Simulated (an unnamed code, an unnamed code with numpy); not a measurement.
# AlGaN2 (invented, alpha-NaFeO2 type): doping and the phonons, part 2 of 2

Wanted: phonon shifts of AlGaN2 (invented, alpha-NaFeO2 type) against carrier density. The cell was relaxed beforehand at this level; its volume lies 4.5 % over that of the starting entry.

unnamed code; DFT PBEsol, scalar-relativistic, plane waves, PAW.

So far. Step 2 (Tighter thresholds): Little changed from the start: no atom moved by 0.005 Å and no cell edge by 0.1 %. The relaxed cell has a = 2.924, c = 14.326 Å (conventional setting).

### 7. Self-consistent run, charge -0.04 e/cell

input.yaml reads:

```yaml
crystal:
  lattice:
    - [1.4621514203, 0.8441735161, 4.7754313581]
    - [-1.4621514203, 0.8441735161, 4.7754313581]
    - [0.0, -1.6883470322, 4.7754313581]
  atoms:
    - { symbol: Al, position: [1.0, 0.0, 0.0] }
    - { symbol: Ga, position: [0.5, 0.5, 0.5] }
    - { symbol: "N", position: [0.2534041607, 0.2534041607, 0.2534041607] }
    - { symbol: "N", position: [0.7465958393, 0.7465958393, 0.7465958393] }
total_charge: -0.04
kpoints:
  mp_grid: { grid: [12, 12, 12] }
hamiltonian:
  xc: pbesol
scf:
  occupations: { method: fermi_dirac, width: 0.05 }
  n_extra_bands: 10
output:
  forces: true
  stress: true
  eigenvalues: true
  populations: true
```

On the command line:

```bash
$ dft run input.yaml --threads 4 --pin off --max-ram 8192MiB --backend cpu --events-out ev --progress --plain --runs-dir out
```

Numbers of over 12 decimals in the logs are rounded to 6 here.

The log of the run:

```text
[...]
Crystal: 4 atoms, lattice volume = 35.366 Å³
Basis set: ecut = 420 eV, 675 PW (Γ), FFT grids on a1−a3, a2−a3, a3, exchange–correlation on 40×40×72 points (8 copies of the dense FFT grid, shifted against one another)
Bands: 24, of which v1, the nominal top of the filled ones, is band 13 counted from 1 (12 counted from 0)
Symmetry: 12 space group operations
[...]
k-point 2: bands = [... 9 lower, 10.0323, 11.1006, 11.5054, 11.7710, 17.3199, 18.8135, 20.3962, 22.9090, ... 7 higher]
  k-point 188: bands = [... 9 lower, 11.3183, 11.3183, 12.0885, 12.0885, 17.9032, 18.0172, 21.9185, 23.2660, ... 7 higher]
--- Löwdin populations: 4 sites ---
  site symbol       q [e]
     0     Al      1.9443
     1     Ga     12.2358
     2      N      5.8691
     3      N      5.8691
  spilling = 0.004675 (of n_electrons = 26.040000)
[key lines of the parts left out:]
SCF converged after 6 iterations
Free energy (F): -5027.054175 eV
Fermi energy:    14.930936 eV
P = ⅓ Tr σ = 0.3607 GPa (3.607 kbar)
```

Wall time 2.4 s (4 threads of Arm Neoverse V2, shared host); peak memory 0.49 GiB; 8.5 s of CPU time.

### 8. Phonons, charge -0.04 e/cell

Edit input.yaml of step 7 so:

```diff
@@ -19,5 +19,4 @@
 output:
-  forces: true
-  stress: true
   eigenvalues: true
-  populations: true
+phonons:
+  method: dfpt
```

The log of the run:

```text
[...]
Crystal: 4 atoms, lattice volume = 35.366 Å³
Basis set: ecut = 420 eV, 675 PW (Γ), exchange–correlation on 72×72×72 points (8 copies of the dense FFT grid, shifted against one another)
Bands: 24, of which v1, the nominal top of the filled ones, is band 13 counted from 1 (12 counted from 0)
Symmetry: 12 space group operations
k-points: 476 of 1728 (irreducible under 2 space group operations, time reversal used)
[...]
k-point 1: bands = [... 9 lower, 11.3186, 11.4047, 11.8122, 11.9387, 16.4292, 18.0216, 21.1431, 22.3264, ... 7 higher]
  k-point 2: bands = [... 9 lower, 10.0323, 11.1006, 11.5054, 11.7710, 17.3200, 18.8135, 20.3962, 22.9090, ... 7 higher]
  k-point 475: bands = [... 9 lower, 11.3183, 11.3183, 12.0884, 12.0884, 17.9032, 18.0172, 21.9185, 23.2660, ... 7 higher]
[...]
ASR residual: 8.797e-5 → 0.000e0 eV/Å²; symmetrization residual: 3.319e-5 eV/Å²
  ASR residual per site (eV/Å²): 1.84e-5 8.80e-5 3.92e-5 3.92e-5
[...]
[key lines of the parts left out:]
SCF converged after 8 iterations
Free energy (F): -5027.054175 eV
Fermi energy:    14.930938 eV
```

Wall time 66 s (4 threads); peak memory 1.4 GiB.

### 9. Self-consistent run, charge 0 e/cell

Edit input.yaml of step 8 so:

```diff
@@ -10,3 +10,2 @@
     - { symbol: "N", position: [0.7465958393, 0.7465958393, 0.7465958393] }
-total_charge: -0.04
 kpoints:
@@ -19,4 +18,5 @@
 output:
+  forces: true
+  stress: true
   eigenvalues: true
-phonons:
-  method: dfpt
+  populations: true
```

The log of the run:

```text
[...]
Crystal: 4 atoms, lattice volume = 35.366 Å³
Basis set: ecut = 420 eV, 675 PW (Γ), FFT grids on a1−a3, a2−a3, a3, exchange–correlation on 40×40×72 points (8 copies of the dense FFT grid, shifted against one another)
Bands: 23, of which v1, the nominal top of the filled ones, is band 13 counted from 1 (12 counted from 0)
Symmetry: 12 space group operations
[...]
k-point 2: bands = [... 9 lower, 10.0410, 11.1092, 11.5139, 11.7787, 17.3262, 18.8245, 20.4048, 22.9236, ... 6 higher]
  k-point 188: bands = [... 9 lower, 11.3274, 11.3274, 12.0963, 12.0963, 17.9105, 18.0286, 21.9295, 23.2727, ... 6 higher]
--- Löwdin populations: 4 sites ---
  site symbol       q [e]
     0     Al      1.9305
     1     Ga     12.2161
     2      N      5.8662
     3      N      5.8662
  spilling = 0.004653 (of n_electrons = 26.000000)
[key lines of the parts left out:]
SCF converged after 6 iterations
Free energy (F): -5027.644859 eV
Fermi energy:    13.352160 eV
P = ⅓ Tr σ = 0.0053 GPa (0.053 kbar)
```

The job ended after 2.1 s (4 threads; peak memory 0.49 GiB).

At this level the gap is 2.32 eV on the k-mesh of the self-consistent run, which can miss the band edges.

### 10. Phonons, charge 0 e/cell

Edit input.yaml of step 9 so:

```diff
@@ -18,5 +18,4 @@
 output:
-  forces: true
-  stress: true
   eigenvalues: true
-  populations: true
+phonons:
+  method: dfpt
```

The log of the run:

```text
[...]
Crystal: 4 atoms, lattice volume = 35.366 Å³
Basis set: ecut = 420 eV, 675 PW (Γ), exchange–correlation on 72×72×72 points (8 copies of the dense FFT grid, shifted against one another)
Bands: 23, of which v1, the nominal top of the filled ones, is band 13 counted from 1 (12 counted from 0)
Symmetry: 12 space group operations
k-points: 476 of 1728 (irreducible under 2 space group operations, time reversal used)
[...]
k-point 1: bands = [... 9 lower, 11.3270, 11.4133, 11.8205, 11.9465, 16.4362, 18.0334, 21.1511, 22.3340, ... 6 higher]
  k-point 2: bands = [... 9 lower, 10.0410, 11.1092, 11.5139, 11.7787, 17.3262, 18.8245, 20.4048, 22.9236, ... 6 higher]
  k-point 475: bands = [... 9 lower, 11.3274, 11.3274, 12.0963, 12.0963, 17.9104, 18.0286, 21.9296, 23.2727, ... 6 higher]
[...]
ASR residual: 3.919e-5 → 0.000e0 eV/Å²; symmetrization residual: 3.299e-5 eV/Å²
  ASR residual per site (eV/Å²): 2.62e-5 1.38e-5 3.92e-5 3.92e-5
[...]
[key lines of the parts left out:]
SCF converged after 8 iterations
Free energy (F): -5027.644859 eV
Fermi energy:    13.352157 eV
```

Wall time 66 s (4 threads); peak memory 1.4 GiB.

### 11. Ground state, charge 0.04 e/cell

Edit input.yaml of step 10 so:

```diff
@@ -10,2 +10,3 @@
     - { symbol: "N", position: [0.7465958393, 0.7465958393, 0.7465958393] }
+total_charge: 0.04
 kpoints:
@@ -18,4 +19,5 @@
 output:
+  forces: true
+  stress: true
   eigenvalues: true
-phonons:
-  method: dfpt
+  populations: true
```

The log of the run:

```text
[...]
Crystal: 4 atoms, lattice volume = 35.366 Å³
Basis set: ecut = 420 eV, 675 PW (Γ), FFT grids on a1−a3, a2−a3, a3, exchange–correlation on 40×40×72 points (8 copies of the dense FFT grid, shifted against one another)
Bands: 23, of which v1, the nominal top of the filled ones, is band 13 counted from 1 (12 counted from 0)
Symmetry: 12 space group operations
[...]
k-point 2: bands = [... 9 lower, 10.0269, 11.0930, 11.4957, 11.7615, 17.3173, 18.8297, 20.4073, 22.9352, ... 6 higher]
  k-point 188: bands = [... 9 lower, 11.3091, 11.3091, 12.0766, 12.0766, 17.9037, 18.0305, 21.9318, 23.2847, ... 6 higher]
--- Löwdin populations: 4 sites ---
  site symbol       q [e]
     0     Al      1.9237
     1     Ga     12.2086
     2      N      5.8541
     3      N      5.8541
  spilling = 0.004602 (of n_electrons = 25.960000)
[key lines of the parts left out:]
SCF converged after 7 iterations
Free energy (F): -5028.131642 eV
Fermi energy:    12.099718 eV
P = ⅓ Tr σ = 1.0699 GPa (10.699 kbar)
```

Elapsed: 2.2 s, on 4 threads; peak memory 0.49 GiB.

### 12. Phonons, charge 0.04 e/cell

Edit input.yaml of step 11 so:

```diff
@@ -19,5 +19,4 @@
 output:
-  forces: true
-  stress: true
   eigenvalues: true
-  populations: true
+phonons:
+  method: dfpt
```

The log of the run:

```text
[...]
Crystal: 4 atoms, lattice volume = 35.366 Å³
Basis set: ecut = 420 eV, 675 PW (Γ), exchange–correlation on 72×72×72 points (8 copies of the dense FFT grid, shifted against one another)
Bands: 23, of which v1, the nominal top of the filled ones, is band 13 counted from 1 (12 counted from 0)
Symmetry: 12 space group operations
k-points: 476 of 1728 (irreducible under 2 space group operations, time reversal used)
[...]
k-point 1: bands = [... 9 lower, 11.3093, 11.3958, 11.8008, 11.9283, 16.4277, 18.0369, 21.1608, 22.3460, ... 6 higher]
  k-point 2: bands = [... 9 lower, 10.0269, 11.0930, 11.4957, 11.7615, 17.3173, 18.8297, 20.4073, 22.9352, ... 6 higher]
  k-point 475: bands = [... 9 lower, 11.3092, 11.3092, 12.0766, 12.0766, 17.9037, 18.0305, 21.9318, 23.2847, ... 6 higher]
[...]
ASR residual: 9.369e-6 → 0.000e0 eV/Å²; symmetrization residual: 3.327e-5 eV/Å²
  ASR residual per site (eV/Å²): 9.37e-6 4.07e-6 8.41e-6 8.41e-6
[...]
[key lines of the parts left out:]
SCF converged after 9 iterations
Free energy (F): -5028.131642 eV
Fermi energy:    12.099722 eV
```

Wall time 70 s (4 threads); peak memory 1.4 GiB; 4.4 min of CPU time.

### 13. Self-consistent run, charge 0.16 e/cell

Edit input.yaml of step 12 so:

```diff
@@ -10,3 +10,3 @@
     - { symbol: "N", position: [0.7465958393, 0.7465958393, 0.7465958393] }
-total_charge: 0.04
+total_charge: 0.16
 kpoints:
@@ -19,4 +19,5 @@
 output:
+  forces: true
+  stress: true
   eigenvalues: true
-phonons:
-  method: dfpt
+  populations: true
```

The log of the run:

```text
[...]
Crystal: 4 atoms, lattice volume = 35.366 Å³
Basis set: ecut = 420 eV, 675 PW (Γ), FFT grids on a1−a3, a2−a3, a3, exchange–correlation on 40×40×72 points (8 copies of the dense FFT grid, shifted against one another)
Bands: 23, of which v1, the nominal top of the filled ones, is band 13 counted from 1 (12 counted from 0)
Symmetry: 12 space group operations
[...]
k-point 2: bands = [... 9 lower, 9.9865, 11.0461, 11.4429, 11.7065, 17.2907, 18.8464, 20.4159, 22.9706, ... 6 higher]
  k-point 188: bands = [... 9 lower, 11.2562, 11.2562, 12.0197, 12.0197, 17.8825, 18.0371, 21.9375, 23.3220, ... 6 higher]
--- Löwdin populations: 4 sites ---
  site symbol       q [e]
     0     Al      1.9037
     1     Ga     12.1856
     2      N      5.8178
     3      N      5.8178
  spilling = 0.004448 (of n_electrons = 25.840000)
[key lines of the parts left out:]
SCF converged after 7 iterations
Free energy (F): -5029.571214 eV
Fermi energy:    11.908460 eV
P = ⅓ Tr σ = 4.3165 GPa (43.165 kbar)
```

The job ended after 2.3 s (4 threads; peak memory 0.49 GiB).

### 14. Phonons, charge 0.16 e/cell

Edit input.yaml of step 13 so:

```diff
@@ -19,5 +19,4 @@
 output:
-  forces: true
-  stress: true
   eigenvalues: true
-  populations: true
+phonons:
+  method: dfpt
```

The log of the run:

```text
[...]
Crystal: 4 atoms, lattice volume = 35.366 Å³
Basis set: ecut = 420 eV, 675 PW (Γ), exchange–correlation on 72×72×72 points (8 copies of the dense FFT grid, shifted against one another)
Bands: 23, of which v1, the nominal top of the filled ones, is band 13 counted from 1 (12 counted from 0)
Symmetry: 12 space group operations
k-points: 476 of 1728 (irreducible under 2 space group operations, time reversal used)
[...]
k-point 1: bands = [... 9 lower, 11.2580, 11.3451, 11.7438, 11.8702, 16.4025, 18.0482, 21.1905, 22.3825, ... 6 higher]
  k-point 2: bands = [... 9 lower, 9.9865, 11.0461, 11.4429, 11.7065, 17.2906, 18.8464, 20.4159, 22.9706, ... 6 higher]
  k-point 475: bands = [... 9 lower, 11.2562, 11.2562, 12.0197, 12.0197, 17.8825, 18.0371, 21.9374, 23.3220, ... 6 higher]
[...]
ASR residual: 1.544e-5 → 0.000e0 eV/Å²; symmetrization residual: 3.328e-5 eV/Å²
  ASR residual per site (eV/Å²): 6.97e-6 9.59e-7 1.54e-5 1.54e-5
[...]
[key lines of the parts left out:]
SCF converged after 9 iterations
Free energy (F): -5029.571214 eV
Fermi energy:    11.908437 eV
```

Wall time 68 s (4 threads); peak memory 1.4 GiB; 4.3 min of CPU time.

### 15. Ground state, charge 0.4 e/cell

Edit input.yaml of step 14 so:

```diff
@@ -10,3 +10,3 @@
     - { symbol: "N", position: [0.7465958393, 0.7465958393, 0.7465958393] }
-total_charge: 0.16
+total_charge: 0.4
 kpoints:
@@ -19,4 +19,5 @@
 output:
+  forces: true
+  stress: true
   eigenvalues: true
-phonons:
-  method: dfpt
+  populations: true
```

The log of the run:

```text
[...]
Crystal: 4 atoms, lattice volume = 35.366 Å³
Basis set: ecut = 420 eV, 675 PW (Γ), FFT grids on a1−a3, a2−a3, a3, exchange–correlation on 40×40×72 points (8 copies of the dense FFT grid, shifted against one another)
Bands: 23, of which v1, the nominal top of the filled ones, is band 13 counted from 1 (12 counted from 0)
Symmetry: 12 space group operations
[...]
k-point 2: bands = [... 9 lower, 9.9079, 10.9546, 11.3401, 11.5948, 17.2388, 18.8813, 20.4356, 23.0428, ... 6 higher]
  k-point 188: bands = [... 9 lower, 11.1529, 11.1529, 11.9088, 11.9088, 17.8398, 18.0519, 21.9508, 23.3470, ... 6 higher]
--- Löwdin populations: 4 sites ---
  site symbol       q [e]
     0     Al      1.8646
     1     Ga     12.1393
     2      N      5.7450
     3      N      5.7450
  spilling = 0.004141 (of n_electrons = 25.600000)
[key lines of the parts left out:]
SCF converged after 8 iterations
Free energy (F): -5032.394085 eV
Fermi energy:    11.626206 eV
P = ⅓ Tr σ = 11.0006 GPa (110.006 kbar)
```

Elapsed: 2.5 s, on 4 threads; peak memory 0.49 GiB; 9.1 s of CPU time.

### 16. Phonons, charge 0.4 e/cell

Edit input.yaml of step 15 so:

```diff
@@ -19,5 +19,4 @@
 output:
-  forces: true
-  stress: true
   eigenvalues: true
-  populations: true
+phonons:
+  method: dfpt
```

The log of the run:

```text
[...]
Crystal: 4 atoms, lattice volume = 35.366 Å³
Basis set: ecut = 420 eV, 675 PW (Γ), exchange–correlation on 72×72×72 points (8 copies of the dense FFT grid, shifted against one another)
Bands: 23, of which v1, the nominal top of the filled ones, is band 13 counted from 1 (12 counted from 0)
Symmetry: 12 space group operations
k-points: 476 of 1728 (irreducible under 2 space group operations, time reversal used)
[...]
k-point 1: bands = [... 9 lower, 11.1581, 11.2464, 11.6327, 11.7528, 16.3544, 18.0730, 21.2503, 22.4566, ... 6 higher]
  k-point 2: bands = [... 9 lower, 9.9079, 10.9546, 11.3401, 11.5948, 17.2388, 18.8813, 20.4356, 23.0428, ... 6 higher]
  k-point 475: bands = [... 9 lower, 11.1529, 11.1529, 11.9088, 11.9088, 17.8398, 18.0519, 21.9508, 23.3470, ... 6 higher]
[...]
ASR residual: 3.066e-5 → 0.000e0 eV/Å²; symmetrization residual: 3.155e-5 eV/Å²
  ASR residual per site (eV/Å²): 6.94e-6 4.69e-6 3.07e-5 3.07e-5
[...]
[key lines of the parts left out:]
SCF converged after 9 iterations
Free energy (F): -5032.394085 eV
Fermi energy:    11.626200 eV
```

It took 64 s on 4 threads; peak memory 1.4 GiB; 4.1 min of CPU time.

### 17. The series

This step: DFT PBEsol, scalar-relativistic, plane waves, PAW (unnamed code with numpy post-processing).

At the cell of the ground state; adiabatic phonons, no LO-TO term. Series, by row:

```csv
cell charge x on a uniform background (positive: holes) (e/cell),carriers (cm^-3),pressure change (GPa),gap between the band sets (eV),Fermi level - valence top (eV),largest force component (eV/Å),highest Γ mode (cm⁻¹),lowest optical Γ mode (cm⁻¹),lowest mode off Γ (cm⁻¹)
-0.4,1.13e22,3.504,2.33,4.109,0.7876,620.8,183.7,-
-0.16,4.52e21,1.39,2.328,3.511,0.2865,661.4,192.7,-
-0.04,1.13e21,0.357,2.323,2.811,0.0661,679.1,196.1,-
0,0,0.001,2.32,-,4.00e-4,684.5,197,-
0.04,1.13e21,1.066,2.349,-0.0085,0.0054,682.1,197,-
0.16,4.52e21,4.312,2.434,-0.1414,0.0139,675.9,196.8,-
0.4,1.13e22,11,2.603,-0.31,0.0325,663,196,-
```

Table of frequency by cell charge x on a uniform background (positive: holes):

```csv
cell charge x on a uniform background (positive: holes) (e/cell),highest Γ mode (cm⁻¹),lowest optical Γ mode (cm⁻¹)
-0.400,621,184
-0.160,661,193
-0.040,679,196
0.000,684,197
0.040,682,197
0.160,676,197
0.400,663,196
```

### 18. Outcome

```yaml
cell_charge_x_on_a_uniform_background_positive_holes_e_cell_first_and_last: -0.4 and 0.4
pressure_change_gpa_first_and_last: 3.504 and 11.00
gap_between_the_band_sets_ev_first_and_last: 2.330 and 2.603
fermi_level_valence_top_ev_first_and_last: 4.109 and -0.31
largest_force_component_ev_a_first_and_last: 0.7876 and 0.0325
highest_gamma_mode_cm_minus1_first_and_last: 620.8 and 663
lowest_optical_gamma_mode_cm_minus1_first_and_last: 183.7 and 196
```

In words: With electrons at 1.1e22 cm⁻³ the highest zone-centre frequency falls by 9.3 %. With holes at 1.1e22 cm⁻³ the highest zone-centre frequency falls by 3.1 %. The highest zone-centre frequency goes from 684 to 663 cm⁻¹ at the last point. Frequencies are ranked by size, not followed by pattern, so where modes cross a single mode can soften far more than these figures show. In the members of the series only the zone centre was solved for the phonons. The ions stay at the places of the neutral crystal. The added charge is neutralised by a uniform background, so no dopant atoms are present, and the pressure of such a cell depends on that convention. Spin–orbit coupling is left out, which can shift and split bands of the heavier elements. The structure was built on a prototype and is not known to exist; its stability against other structures was not tested.

[Launcher and loader lines and one remark on files are left out of these logs.]

[Logs are printed without paths, hosts, clocks, repeated set-up lines and the standing remarks that a program may print on its own settings, such as how far it seeks lower states.]

[Hosts, paths, dates, database ids (printed as entryN), source tags and the programs' standing remarks are cut or masked in the printed files.]
